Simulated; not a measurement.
# Te on Au(110): change of the work function, part 3 of 3

Aim: the work function of Au(110) at several coverages of Te (longbridge site), and the dipole that each adsorbate carries.

Plane-wave DFT, PBE, built-in PAW.

So far, work function, upper face (eV): step 2 (the clean slab) 4.99; step 5 (adsorbate added, k-mesh 7×10×1, coverage 1 ML) 4.45; step 7 (the slab at 0.25 ML, atoms frozen) 4.93; step 8 (the substrate of the 0.25 ML cell alone) 4.95; step 9 (the adsorbate layer of the 0.25 ML cell alone) 5.27.

**10. Where the charge went at 0.25 ML (continued)**

Planar mean, whole system less its parts. The electrons moved below z by z:

```
z (Å)  electrons moved below z (e/Å²)
  4.0                          1.1e-7
  4.5                          3.2e-7
  5.0                          9.3e-7
  5.5                          2.5e-6
  6.0                          6.3e-6
  6.5                          1.4e-5
  7.0                          2.7e-5
  7.5                          3.4e-5
  8.0                         -8.5e-6
  8.5                         -5.8e-5
  9.0                         -3.1e-5
  9.5                         -1.1e-5
 10.0                         -1.2e-5
 10.5                          3.0e-5
 11.0                         -1.9e-5
 11.5                         -1.3e-4
 12.0                         -1.5e-4
 12.5                         -1.6e-5
 13.0                          2.7e-4
 13.5                          6.6e-4
 14.0                          7.9e-4
 14.5                         -8.3e-5
 15.0                         -8.9e-4
 15.5                        -0.00114
 16.0                         -9.6e-4
 16.5                          1.6e-4
 17.0                          5.0e-4
 17.5                          6.2e-4
 18.0                          4.8e-4
 18.5                          2.1e-4
 19.0                          7.5e-5
 19.5                          2.4e-5
 20.0                          7.0e-6
 20.5                          1.9e-6
 21.0                          4.9e-7
 21.5                          8.6e-8
```

**11. Varying the input: accuracy = "high"**

This step: plane-wave DFT, PBE, built-in PAW.

System of this step: Te/Au(110). The cell holds 6 atoms: 5 Au and 1 Te. Cell: a = 4.080 Å, b = 2.885 Å, c = 25.962 Å, α = 90.0°, β = 90.0°, γ = 90.0°. Vacuum lies along c.

A run with a changed input: it repeats the earlier run at 1 ML with accuracy to high.

The input, input.yaml:

```yaml
crystal:
  lattice:
    - [4.08, 0.0, 0.0]
    - [0.0, 2.8849956672, 0.0]
    - [0.0, 0.0, 25.9622442327]
  atoms:
    - { symbol: Au, position: [0.0, 0.0, 0.3466572427] }
    - { symbol: Au, position: [0.5, 0.5, 0.4022186118] }
    - { symbol: Au, position: [0.0, 0.0, 0.461507443] }
    - { symbol: Au, position: [0.5, 0.5, 0.5226333043] }
    - { symbol: Au, position: [0.0, 0.0, 0.575203262] }
    - { symbol: Te, position: [0.5, 0.0, 0.6533427573] }
kpoints:
  mp_grid: { grid: [7, 10, 1] }
hamiltonian:
  xc: pbe
scf:
  occupations: { method: fermi_dirac, width: 0.1 }
  convergence: { dr2_threshold: 1.0e-08 }
efield:
  axis: 3
  dipole_correction: true
  ramp_position: 0.97
  ramp_width: 0.06
relax:
  f_tol: 0.02
  max_steps: 60
  constraints: [{ sites: [0, 1] }]
output:
  bader: true
  write_potential: true
  write_density: true
  volumetric_format: npy
accuracy: high
```

Command:

```console
$ dft run input.yaml --threads 4 --pin off --max-ram 12288MiB --backend cpu --events-out ev --progress --plain --runs-dir out
```

It took 64 s on 4 threads of Arm Neoverse V1, shared host; peak memory 0.84 GiB.

Step by step:

| step | energy less that of the first step (eV) | largest force component (eV/Å) |
| --- | --- | --- |
| 1 | 0.0000 | 0.6686 |
| 2 | -0.0463 | 0.4246 |
| 3 | -0.0630 | 0.1916 |
| 4 | -0.0681 | 0.0278 |
| 5 | -0.0682 | 0.0019 |

The run keeps the 4 symmetry operations that it works with, so distortions that break them were not tested.

The atoms that moved most (Å):

| atom | dx | dy | dz | length |
| --- | --- | --- | --- | --- |
| Au5 | 0.000 | 0.000 | 0.153 | 0.153 |
| Au3 | 0.000 | 0.000 | 0.059 | 0.059 |
| Au4 | 0.000 | 0.000 | -0.053 | 0.053 |
| Te6 | 0.000 | 0.000 | 0.052 | 0.052 |

The relaxed structure:

```xyz
6
Lattice="4.0800 0.0000 0.0000 0.0000 2.8850 0.0000 0.0000 0.0000 25.9622" Properties=species:S:1:pos:R:3
Au    0.0000    0.0000    9.0000
Au    2.0400    1.4425   10.4425
Au    0.0000    0.0000   12.0413
Au    2.0400    1.4425   13.5156
Au    0.0000    0.0000   15.0866
Te    2.0400    0.0000   17.0138
```

This step gave:

* energy at zero smearing: -72725.6479 eV
* work function, upper face: 4.450 eV
* work function, lower face: 5.061 eV
* dipole along the normal: 0.03969 e·Å
* step between the vacuum levels: -0.6102 eV

```
                      quantity  this run  earlier run  difference
work function, upper face (eV)     4.450        4.450      1.6e-5
work function, lower face (eV)     5.061        5.061     -1.4e-5
 dipole along the normal (e·Å)   0.03969      0.03969     -3.0e-6
```

Nothing in the table moves by 0.01 in its unit (for the dipole 0.5 % and 5e-5 e·Å).

**12. A changed input**

System of this step: Au(110). The cell holds 5 atoms: 5 Au. Its edges and angles: a = 4.080 Å, b = 2.885 Å, c = 23.770 Å, α = 90.0°, β = 90.0°, γ = 90.0°. Vacuum lies along c.

An input spoilt on purpose, to show how the run answers: it repeats the earlier run at 0 ML with scf.occupations from method: fermi_dirac, width: 0.1 removed, and scf.max_iter set to 100.

input.yaml, the sections that differ from step 11:

```yaml
crystal:
  lattice:
    - [4.08, 0.0, 0.0]
    - [0.0, 2.8849956672, 0.0]
    - [0.0, 0.0, 23.7699913345]
  atoms:
    - { symbol: Au, position: [0.0, 0.0, 0.3786286614] }
    - { symbol: Au, position: [0.5, 0.5, 0.4393143307] }
    - { symbol: Au, position: [0.0, 0.0, 0.5] }
    - { symbol: Au, position: [0.5, 0.5, 0.5606856693] }
    - { symbol: Au, position: [0.0, 0.0, 0.6213713386] }
scf:
  convergence: { dr2_threshold: 1.0e-08 }
  max_iter: 100
output:
  write_potential: true
  write_density: true
  volumetric_format: npy
# kpoints, hamiltonian, efield, relax: as in step 11
# accuracy: removed
```

Wall time 0.02 s (4 threads); peak memory 0.016 GiB.

The program refused the input before any cycle.

The program's message: “Error: YAML parse error: `scf.occupations.method` is required: fixed only where the cell keeps a band gap throughout the run, explicit beside scf.occupations.values (under evaluate: without them), els …”

The fault put into the input: no occupation method.

**13. Outcome**

| Quantity | Value |
| --- | --- |
| work function of the clean face | 4.99 eV |
| work function at 0.25 ML | 4.93 eV |
| work function at 0.5 ML | 4.92 eV |
| work function at 1 ML | 4.45 eV |
| dipole per adsorbate at 0.25 ML, positive end outwards | 0.04 D |
| step of the potential from the moved charge at 0.25 ML, upper less lower side, atoms held | -0.0391 eV |

**Reading.** At the lowest coverage Te changes the work function of Au(110) by under 0.15 eV, within the error of so thin a slab; the largest change, -0.54 eV, comes at higher coverage. At the highest coverage the adsorbates are pressed to about 2.9 Å, closer than unbonded atoms of this kind usually come, so a real layer may not reach it. The slab has 5 layers, at the tabulated experimental lattice constant, one starting site was run, and quantum-size effects of a slab this thin can reach one or two tenths of an eV.

[Logs are printed without paths, hosts, clocks, repeated set-up lines and the standing remarks that a program may print on its own settings, such as how far it seeks lower states.]

[Hosts, paths, dates, database ids (printed as entryN), source tags and the programs' standing remarks are cut or masked in the printed files.]

[Maps of the electrostatic potential energy from the program leave out the sawtooth potential of an applied field or a dipole correction, so their vacuum need not be flat; planar profiles and work functions include it.]
